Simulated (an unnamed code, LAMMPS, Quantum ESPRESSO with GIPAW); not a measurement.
# 11B and 17O NMR of a model of borate glass

Wanted: shieldings and quadrupolar couplings for each kind of site. The system is a borate glass of 45 atoms, B18O27.

## 1. Making the glass

A glass has no crystal structure to start from, so one is made by melting and cooling. A pair potential does this in seconds, where DFT would need days.

9 B2O3 are placed at random in a cube, melted at 3000 K and cooled at 20 K/ps under a pair potential with partial charges, then annealed from 600 K and put through a short minimisation. The parameters are a working set for making starting structures, not a validated force field for this composition.

glass.data

```
glass

45 atoms
2 atom types

0 8.0978 xlo xhi
0 8.0978 ylo yhi
0 8.0978 zlo zhi

Masses

1 10.810 # B
2 15.999 # O

Atoms # charge

1 1 1.4175 5.6503 3.4771 6.0167
2 1 1.4175 2.7826 1.2668 4.4698
3 1 1.4175 0.2317 2.0920 6.0442
4 1 1.4175 2.7206 6.1875 4.0880
5 1 1.4175 3.0680 6.9082 6.2047
6 1 1.4175 6.1830 7.6105 4.7652
7 1 1.4175 2.0416 3.4525 5.4975
8 1 1.4175 3.0009 5.6601 7.6827
9 1 1.4175 2.6324 3.8012 7.2491
10 1 1.4175 0.1648 5.5225 5.2282
11 1 1.4175 7.5005 1.1416 4.8188
12 1 1.4175 2.5493 7.9645 1.5530
13 1 1.4175 4.1885 8.0572 6.9783
14 1 1.4175 0.0164 1.4702 1.2976
15 1 1.4175 4.8616 0.2768 3.3636
16 1 1.4175 6.1414 3.6232 3.0360
17 1 1.4175 5.7688 0.8789 1.0517
18 1 1.4175 7.5373 6.8970 0.5477
19 2 -0.9450 5.3340 5.5349 4.5737
20 2 -0.9450 2.5169 1.6352 0.8045
21 2 -0.9450 3.6779 6.1780 2.1301
22 2 -0.9450 1.3452 2.9930 1.6259
23 2 -0.9450 7.1210 5.0605 7.2539
24 2 -0.9450 5.4924 7.0289 6.3786
[... 18 lines left out ...]
43 2 -0.9450 6.6286 2.5050 0.8514
44 2 -0.9450 2.2383 2.0216 6.8136
45 2 -0.9450 0.2393 3.3899 0.1109
```

in.glass

```
units metal
atom_style charge
boundary p p p
read_data glass.data
pair_style hybrid/overlay coul/dsf 0.25 8.0 buck 7.0 pedone 4.0
pair_coeff * * coul/dsf
pair_coeff 1 1 buck 484.4 0.35 0.0 # B-B
pair_coeff 1 1 pedone 0.0 1.0 1.0 20.0 # short-range wall
pair_coeff 1 2 buck 206941.81 0.124 35.0018 # B-O
pair_coeff 1 2 pedone 0.0 1.0 1.0 0.3 # short-range wall
pair_coeff 2 2 buck 9022.79 0.265 85.0921 # O-O
pair_coeff 2 2 pedone 0.0 1.0 1.0 30.0 # short-range wall
neigh_modify every 1 delay 0 check yes one 4000
minimize 1e-6 1e-6 300 3000
reset_timestep 0
timestep 0.001
velocity all create 3000 2127 mom yes rot yes
thermo_style custom step temp pe press vol density
thermo 5000
fix 1 all nvt temp 3000 3000 0.1
run 20000
unfix 1
timestep 0.002
thermo 5625
dump 1 all custom 13500 quench.dump id type xs ys zs
dump_modify 1 sort id
fix 2 all nvt temp 3000 300 0.1
run 67500
unfix 2
undump 1
thermo 2500
fix 3 all nvt temp 600 300 0.1
run 15000
unfix 3

minimize 1e-10 1e-8 2000 20000
write_dump all custom final.dump id type xs ys zs modify sort id
```

Launch:

```console
$ lmp -in in.glass -log none -nocite
```

Numbers of over 12 decimals in the logs are rounded to 6 here.

Log:

```text
LAMMPS
  orthogonal box = (0 0 0) to (8.0978 8.0978 8.0978)
  45 atoms
   Step          Temp          E_pair         E_mol          TotEng         Press
         0   0             -131.47643      0             -131.47643      565532.74
       168   0             -525.74471      0             -525.74471      616.43952
168 steps with 45 atoms
Minimization stats:
  Stopping criterion = energy tolerance
  Energy initial, next-to-last, final =
     -131.476433285812  -525.744386118001  -525.744705908513
   Step          Temp          PotEng         Press          Volume        Density
         0   3000          -525.74471      34937.171      531.00809      1.9593216
      5000   3552.7173     -506.79879      85263.621      531.00809      1.9593216
     10000   3636.63       -517.76646     -5873.5161      531.00809      1.9593216
     15000   2908.0586     -512.86988      26826.914      531.00809      1.9593216
     20000   3373.2447     -512.6846       40952.392      531.00809      1.9593216
20000 steps with 45 atoms
   Step          Temp          PotEng         Press          Volume        Density
     20000   3373.2447     -512.6846       40952.392      531.00809      1.9593216
     22500   3290.1932     -516.5321       54318.658      531.00809      1.9593216
     28125   2415.4768     -513.78448     -127408.37      531.00809      1.9593216
     33750   2101.8133     -516.59044      60197.379      531.00809      1.9593216
     39375   2388.6546     -521.79603      53669.498      531.00809      1.9593216
     45000   2048.0313     -521.63029      75306.762      531.00809      1.9593216
     50625   1759.8152     -521.40968      61642.233      531.00809      1.9593216
     56250   1416.2282     -525.27822      27353.391      531.00809      1.9593216
     61875   1469.6963     -527.04602     -26154.246      531.00809      1.9593216
     67500   976.3707      -528.27371      49165.233      531.00809      1.9593216
     73125   934.17952     -529.12751      62757.83       531.00809      1.9593216
     78750   573.85136     -530.38748     -10986.907      531.00809      1.9593216
     84375   322.92884     -532.3457       6911.8062      531.00809      1.9593216
     87500   310.82283     -533.20288     -11704.981      531.00809      1.9593216
67500 steps with 45 atoms
   Step          Temp          PotEng         Press          Volume        Density
     87500   310.82283     -533.20288     -11704.981      531.00809      1.9593216
     90000   551.10791     -531.29743     -9087.6645      531.00809      1.9593216
     92500   619.79477     -531.68744      13287.376      531.00809      1.9593216
     95000   380.18806     -532.37592      16026.219      531.00809      1.9593216
     97500   413.64823     -532.38513      7899.3732      531.00809      1.9593216
    100000   294.04851     -532.80135      9948.6277      531.00809      1.9593216
    102500   253.66338     -532.97781      35688.809      531.00809      1.9593216
15000 steps with 45 atoms
   Step          Temp          PotEng         Press          Volume        Density
    102500   253.66338     -532.97781      35688.809      531.00809      1.9593216
    102550   253.66338     -534.7626       5160.0327      531.00809      1.9593216
50 steps with 45 atoms
Minimization stats:
  Stopping criterion = linesearch alpha is zero
  Energy initial, next-to-last, final =
     -532.977812546806  -534.762601029649  -534.762601029649
```

## 2. Relaxing the model

Shieldings move by ppm for hundredths of an ångström, so the atoms must first be relaxed by DFT. Cell and atoms are free.

This step: DFT, PBEsol, plane waves, PAW, scalar-relativistic, relaxation; PAW set soft_1 (unnamed code).

input.yaml

```yaml
crystal:
  lattice:
    - [8.0978, 0.0, 0.0]
    - [0.0, 8.0978, 0.0]
    - [0.0, 0.0, 8.0978]
  atoms:
    - { symbol: B, position: [0.47138, 0.433631, 0.009202] }
    - { symbol: B, position: [0.192819, 0.458342, 0.554512] }
    - { symbol: B, position: [0.975447, 0.994063, 0.499128] }
    - { symbol: B, position: [0.246344, 0.681417, 0.298273] }
    - { symbol: B, position: [0.430456, 0.791422, 0.665362] }
    - { symbol: B, position: [0.729031, 0.147646, 0.645428] }
    - { symbol: B, position: [0.45001, 0.313689, 0.69077] }
    - { symbol: B, position: [0.614513, 0.724415, 0.054557] }
    - { symbol: B, position: [0.575793, 0.187339, 0.19842] }
    - { symbol: B, position: [0.947841, 0.476083, 0.796174] }
    - { symbol: B, position: [0.100109, 0.084406, 0.208691] }
    - { symbol: B, position: [0.098309, 0.790033, 0.734309] }
    - { symbol: B, position: [0.710948, 0.025746, 0.957811] }
    - { symbol: B, position: [0.993028, 0.375512, 0.119202] }
    - { symbol: B, position: [0.442419, 0.942986, 0.394561] }
    - { symbol: B, position: [0.69013, 0.585915, 0.626076] }
    - { symbol: B, position: [0.78624, 0.574661, 0.296722] }
    - { symbol: B, position: [0.075602, 0.796336, 0.045369] }
    - { symbol: O, position: [0.722232, 0.691788, 0.186414] }
    - { symbol: O, position: [0.508657, 0.338382, 0.149034] }
    - { symbol: O, position: [0.079833, 0.964092, 0.08665] }
    - { symbol: O, position: [0.066252, 0.480729, 0.669904] }
    - { symbol: O, position: [0.78804, 0.526924, 0.754777] }
    - { symbol: O, position: [0.757923, 0.091242, 0.806507] }
    - { symbol: O, position: [0.36457, 0.80651, 0.320067] }
    - { symbol: O, position: [0.834696, 0.091032, 0.522082] }
    - { symbol: O, position: [0.010763, 0.863873, 0.606264] }
    - { symbol: O, position: [0.143855, 0.68643, 0.159069] }
    - { symbol: O, position: [0.215196, 0.568237, 0.423813] }
    - { symbol: O, position: [0.600013, 0.25971, 0.62444] }
    - { symbol: O, position: [0.31351, 0.340647, 0.589852] }
    - { symbol: O, position: [0.747425, 0.582926, 0.463724] }
    - { symbol: O, position: [0.085562, 0.031301, 0.372274] }
    - { symbol: O, position: [0.270522, 0.780555, 0.727066] }
    - { symbol: O, position: [0.704742, 0.123665, 0.100417] }
    - { symbol: O, position: [0.635886, 0.870042, 0.965425] }
    - { symbol: O, position: [0.496368, 0.604219, 0.018122] }
    - { symbol: O, position: [0.025424, 0.752616, 0.88664] }
    - { symbol: O, position: [0.493857, 0.078444, 0.303341] }
    - { symbol: O, position: [0.470279, 0.927686, 0.565079] }
    - { symbol: O, position: [0.441627, 0.35347, 0.859155] }
    - { symbol: O, position: [0.536993, 0.656674, 0.660215] }
    - { symbol: O, position: [0.884644, 0.449366, 0.231442] }
    - { symbol: O, position: [0.980795, 0.410385, 0.951086] }
    - { symbol: O, position: [0.100851, 0.251689, 0.17159] }
  symmetry: { detect: false }
kpoints:
  mp_grid: { grid: [2, 2, 2] }
scf:
  occupations: { method: fermi_dirac, width: 0.05 }
hamiltonian:
  xc: pbesol
  pseudopotentials: { kind: paw, paw: { folder: soft_1 }, xc_functional: pbe }
output:
  forces: true
  stress: true
relax:
  f_tol: 0.04
  max_steps: 160
  escape_saddle: false
  cell: { stress_tol: 0.4, fix: [] }
```

Launch:

```console
$ dft run input.yaml --threads 4 --pin off --max-ram 14336MiB --backend cpu --events-out ev --progress --plain --runs-dir out
```

Log:

```text
Engine: dft, aarch64-unknown-linux-gnu
Pseudopotentials: kind: paw
Pseudopotential: B, paw, valence charge 3, recommended cutoff 420 eV (normal), soft_1/B.paw
Pseudopotential: O, paw, valence charge 6, recommended cutoff 420 eV (normal), soft_1/O.paw
Functional definition: PBEsol
  exchange = pbesol_x
  correlation = pbesol_c
Crystal: 45 atoms, lattice volume = 531.008 Å³
Basis set: ecut = 420 eV, 10395 PW (Γ), exchange–correlation on 120×120×120 points (8 copies of the dense FFT grid, shifted against one another)
Bands: 153, of which v1, the nominal top of the filled ones, is band 108 counted from 1 (107 counted from 0)
Symmetry: 1 space group operations
k-points: 8
Non-local potential: B, projectors of the file, l = 0: 2, l = 1: 2, l = 2: 1
Non-local potential: O, projectors of the file, l = 0: 2, l = 1: 2, l = 2: 1
PAW form: soft (Blöchl's): semilocal exchange-correlation on the pseudo side does not see the compensation charge
PAW frozen core: B, regenerated for the run's functional, and the local potential with it (the file was generated under x = pbe(κ = 0.804, μ = 0.219515), c = pbe(β = 0.066725))
PAW frozen core: O, regenerated for the run's functional, and the local potential with it (the file was generated under x = pbe(κ = 0.804, μ = 0.219515), c = pbe(β = 0.066725))
PAW one-centre angular grid: B, 110 points (default); XC on 64 Gauss nodes
PAW one-centre angular grid: O, 110 points (default); XC on 64 Gauss nodes
Initial density: superposition of atomic densities (chi_scale 0.1, normalization cell, long waves kept (reshape's long-wave potential 0.05 eV rms))
Initial wavefunctions: pseudopotential atomic-orbital guess
Functional: x = pbesol(κ = 0.804, μ = 0.123457), c = pbesol(β = 0.046)
SCF iter   1: F=—  HF=-17939.777667 eV  |F-HF|=—  |Δ(HF+E_count)|=         —  Δρ=1.10e-1  dr2=5.67e1  ethr=3.10e-3  ⟨swp⟩=6.1  Hψ=5148  notcnv=0  defer=93
preconditioner: auto → Resta (q_TF=auto, 2.348 Å⁻¹)  ε∞=2.8  [insulator: Δε(μ)=6.445 eV  Ē_g=17.698 eV  σ=0.050 eV  W_gap=1.00  n_scr=122 (ndim 8)  ℏωp=23.7 eV  f_vac=0.092  D(μ)=0.00/eV (n_scr^D=0)  ε∞_Penn≈2.8]
SCF iter   2: F=—  HF=-17924.889998 eV  |F-HF|=—  |Δ(HF+E_count)|=    1.49e1  Δρ=4.13e-2  dr2=4.80e0  ethr=3.10e-3  ⟨swp⟩=3.0  Hψ=2380  notcnv=0  defer=306
SCF iter   3: F=—  HF=-17924.034005 eV  |F-HF|=—  |Δ(HF+E_count)|=   8.56e-1  Δρ=1.89e-2  dr2=1.44e0  ethr=2.22e-3  ⟨swp⟩=2.4  Hψ=1138  notcnv=0  defer=306
SCF iter   4: F=—  HF=-17923.820665 eV  |F-HF|=—  |Δ(HF+E_count)|=   2.13e-1  Δρ=2.77e-3  dr2=3.11e-2  ethr=6.68e-4  ⟨swp⟩=3.0  Hψ=2320  notcnv=0  defer=312
SCF iter   5: F=—  HF=-17923.849886 eV  |F-HF|=—  |Δ(HF+E_count)|=   2.92e-2  Δρ=2.29e-3  dr2=2.15e-2  ethr=1.44e-5  ⟨swp⟩=2.0  Hψ=1816  notcnv=0  defer=312
SCF iter   6: F=—  HF=-17923.850107 eV  |F-HF|=—  |Δ(HF+E_count)|=   2.21e-4  Δρ=3.87e-4  dr2=7.89e-4  ethr=9.94e-6  ⟨swp⟩=2.0  Hψ=1702  notcnv=0  defer=312
SCF iter   7: F=—  HF=-17923.851230 eV  |F-HF|=—  |Δ(HF+E_count)|=   1.12e-3  Δρ=1.36e-4  dr2=9.64e-5  ethr=3.65e-7  ⟨swp⟩=2.0  Hψ=1772  notcnv=0  defer=312
SCF iter   8: F=—  HF=-17923.851068 eV  |F-HF|=—  |Δ(HF+E_count)|=   1.62e-4  Δρ=1.03e-4  dr2=4.24e-5  ethr=4.46e-8  ⟨swp⟩=2.0  Hψ=2056  notcnv=0  defer=312
SCF iter   9: F=—  HF=-17923.851069 eV  |F-HF|=—  |Δ(HF+E_count)|=   1.14e-6  Δρ=1.67e-5  dr2=1.50e-6  ethr=1.96e-8  ⟨swp⟩=2.0  Hψ=1732  notcnv=0  defer=312
SCF iter  10: F=—  HF=-17923.851073 eV  |F-HF|=—  |Δ(HF+E_count)|=   3.76e-6  Δρ=9.99e-6  dr2=4.18e-7  ethr=6.94e-10  ⟨swp⟩=2.0  Hψ=1773  notcnv=0  defer=312
SCF iter  11: F=—  HF=-17923.851073 eV  |F-HF|=—  |Δ(HF+E_count)|=   9.34e-8  Δρ=5.08e-6  dr2=1.09e-7  ethr=1.94e-10  ⟨swp⟩=2.0  Hψ=1770  notcnv=0  defer=312
SCF iter  12: F=-17923.851073 eV  HF=-17923.851073 eV  |F-HF|=1.04e-8  |Δ(HF+E_count)|=   6.06e-8  Δρ=2.11e-6  dr2=2.02e-8  ethr=4.63e-11  ⟨swp⟩=3.5  Hψ=2994  notcnv=0
[...]
E_nonlocal   = 1588.668155
  E_hartree    = 5934.385895
  E_xc         = -2465.977047
  E_vxc        = -3101.611020  (∫ρ·V_xc dr)
  E_paw        = -5620.981849  (= ΣΔE_a)
  E_vpaw       = -1257.088679  (= ΣTr[D̂ρ^β])
  E_aug_tail   = 0.021910  (compensation charges beyond the density's cutoff)
  E_ewald      = -6824.180616
  E_core_change = 1.217570  (= ΣΔE_core)
  E_smearing   = -0.000000  (= −TS)
  E_closure    = -0.000000  (closes the sum)
  Σ components = -17928.219711   (vs F -17928.219711, Δ=0.00e0)
--- Forces (eV/Å), atoms counted from 1 ---
  atom   1  B     -0.00569512     0.00907290     0.00189106
  atom   2  B     -0.00407669     0.01077413     0.00382765
  atom   3  B     -0.00601529     0.00677390     0.00081304
  atom   4  B      0.00794168    -0.01202421     0.01111755
  atom   5  B     -0.00729250    -0.01043936    -0.00273202
  atom   6  B     -0.00453335     0.00061004    -0.00115299
  atom   7  B      0.02186626    -0.00243245    -0.00042735
  atom   8  B     -0.01298970     0.01541449    -0.00324059
  atom   9  B      0.00242902     0.00482532     0.00489410
  atom  10  B      0.00972619    -0.00420382     0.00570706
  atom  11  B      0.00423089    -0.00150382     0.00346904
  atom  12  B      0.01182089    -0.00322112    -0.00750038
  atom  13  B     -0.00559141     0.00444747     0.00732359
  atom  14  B     -0.00712406    -0.00369688     0.01094852
[...]
atom  41  O     -0.00335243    -0.00288074     0.00709957
  atom  42  O     -0.01349993    -0.00506016     0.00656963
  atom  43  O      0.00277135     0.00874231    -0.00575784
  atom  44  O      0.00669118    -0.01189958     0.00182230
  atom  45  O      0.00849014    -0.00406341     0.00438760
  max |Σ_I F_I| component: 2.98e-5 eV/Å
--- Stress (GPa, compression-positive) ---
        0.170289       0.115759       0.058347
        0.115764       0.070619       0.054870
        0.058341       0.054866       0.068952
  P = ⅓ Tr σ = 0.1033 GPa (1.033 kbar)
--- Relaxed structure (15 steps of the walk, 15 accepted, 2 SCFs on fresh bases) ---
  F+E_penalty+E_count = -17928.21971086 eV   max|allowed force component| = 2.187e-2 eV/Å   (the final SCF, on the basis selected at the relaxed cell)
  cell:  # Å, volume = 521.2038 Å³
    - [8.389784, 0.465750, 0.133234]
    - [0.465750, 8.009327, 0.219327]
    - [0.133234, 0.219327, 7.789271]
  atoms:
    - { symbol: B, position: [0.499928, 0.429294, 0.021088] }
    - { symbol: B, position: [0.225958, 0.483026, 0.572122] }
    - { symbol: B, position: [1.006883, 1.031738, 0.544523] }
    - { symbol: B, position: [0.234418, 0.704005, 0.314523] }
    - { symbol: B, position: [0.452424, 0.750414, 0.615915] }
    - { symbol: B, position: [0.734241, 0.134552, 0.671165] }
    - { symbol: B, position: [0.471447, 0.315106, 0.713121] }
    - { symbol: B, position: [0.572821, 0.722665, 0.064575] }
    - { symbol: B, position: [0.535492, 0.175196, 0.193800] }
    - { symbol: B, position: [0.969311, 0.464593, 0.761350] }
    - { symbol: B, position: [0.046046, 0.094445, 0.226410] }
    - { symbol: B, position: [0.171139, 0.821734, 0.768615] }
    - { symbol: B, position: [0.659974, 0.00323018, 0.967173] }
    - { symbol: B, position: [0.957264, 0.379411, 0.077333] }
    - { symbol: B, position: [0.415329, 0.931178, 0.356179] }
    - { symbol: B, position: [0.723668, 0.551893, 0.588002] }
    - { symbol: B, position: [0.760274, 0.572341, 0.261834] }
    - { symbol: B, position: [0.087177, 0.823546, 0.080495] }
    - { symbol: O, position: [0.648816, 0.705572, 0.220289] }
    - { symbol: O, position: [0.508540, 0.348456, 0.181102] }
    - { symbol: O, position: [0.046698, 0.993020, 0.090411] }
    - { symbol: O, position: [0.072094, 0.516481, 0.633863] }
    - { symbol: O, position: [0.808126, 0.499005, 0.733923] }
    - { symbol: O, position: [0.745200, 0.040735, 0.820902] }
    - { symbol: O, position: [0.335289, 0.825227, 0.266332] }
    - { symbol: O, position: [0.859705, 0.124515, 0.553131] }
    - { symbol: O, position: [0.075233, 0.944676, 0.683581] }
    - { symbol: O, position: [0.098629, 0.709527, 0.222435] }
    - { symbol: O, position: [0.278567, 0.581733, 0.436489] }
    - { symbol: O, position: [0.599740, 0.238084, 0.622100] }
    - { symbol: O, position: [0.328141, 0.353154, 0.636064] }
    - { symbol: O, position: [0.793272, 0.525096, 0.429055] }
[...]
- { symbol: O, position: [0.483800, 0.333662, 0.884995] }
    - { symbol: O, position: [0.568358, 0.617513, 0.621053] }
    - { symbol: O, position: [0.838895, 0.502001, 0.121303] }
    - { symbol: O, position: [1.020714, 0.381937, 0.912255] }
    - { symbol: O, position: [0.013664, 0.263085, 0.202345] }
[key lines of the parts left out:]
SCF converged after 4 iterations
Free energy (F): -17928.219711 eV
Fermi energy:    3.607351 eV
```

Run time: 3.2 min. Hardware: 4 threads of Arm Neoverse V1, shared host; peak memory 2 GiB; 13 min of CPU time.

Relaxation path:

```
step  energy less that of the first step (eV)  largest force component (eV/Å)  pressure (GPa)  volume (Å³)
   1                                   0.0000                          1.9880          -11.64       531.01
   2                                  -2.5344                          1.3214           -4.65       520.55
   3                                  -3.1763                          0.9394            0.31       512.52
   4                                  -3.5126                          0.2809           -0.21       525.91
   5                                  -3.7726                          0.2496           -0.05       513.16
   6                                  -3.8966                          0.2295           -0.13       515.94
   7                                  -3.9508                          0.4624           -0.86       517.28
   8                                  -4.0829                          0.2949           -0.42       517.19
   9                                  -4.2057                          0.1598           -0.20       516.16
  10                                  -4.2780                          0.1537           -0.08       516.08
  11                                  -4.2861                          0.3800            0.04       514.72
  12                                  -4.3013                          0.0468            0.02       514.53
  13                                  -4.3022                          0.0097            0.00       514.54
 14*                                  -4.3325                          0.0104            0.05       514.54
  15                                  -4.3252                          0.0746           -0.05       523.15
  16                                  -4.3388                          0.0215            0.00       521.20
 17*                                  -4.3686                          0.0219            0.10       521.20
```

Relaxation steps marked * repeat the geometry before them on a plane-wave basis chosen anew for their cell, so energy and pressure can jump there.

```
     cell as run  before  after  change
           a (Å)   8.098  8.404  +3.8 %
           b (Å)   8.098  8.026  -0.9 %
           c (Å)   8.098  7.793  -3.8 %
           α (°)   90.00  86.77  -3.6 %
           β (°)   90.00  88.02  -2.2 %
           γ (°)   90.00  83.47  -7.3 %
volume (Å³/atom)   11.80  11.58  -1.8 %
```

The atoms that moved most (Å, as changes of fractional coordinates times the final cell):

```csv
atom,dx,dy,dz,length
O27,0.589,0.694,0.629,1.106
O43,-0.374,0.376,-0.852,1.004
O38,0.784,0.089,0.315,0.850
O45,-0.722,0.057,0.230,0.760
B12,0.630,0.295,0.284,0.752
O19,-0.605,0.084,0.257,0.663
O28,-0.360,0.178,0.493,0.636
O32,0.353,-0.449,-0.277,0.635
```

[end of part 1 of 3]

[Banner, clock, file and message-heading lines were taken out of the pw.x and gipaw.x logs.]

[Logs are printed without paths, hosts, clocks, repeated set-up lines and the standing remarks that a program may print on its own settings, such as how far it seeks lower states.]

[Hosts, paths, dates, database ids (printed as entryN), source tags and the programs' standing remarks are cut or masked in the printed files.]

[Where a shifted k mesh is named, it is that of the shielding runs; field gradients and relaxations by the unnamed code can have run on the unshifted mesh.]

[This study's Quantum ESPRESSO runs used a patched development version (8.0dev).]
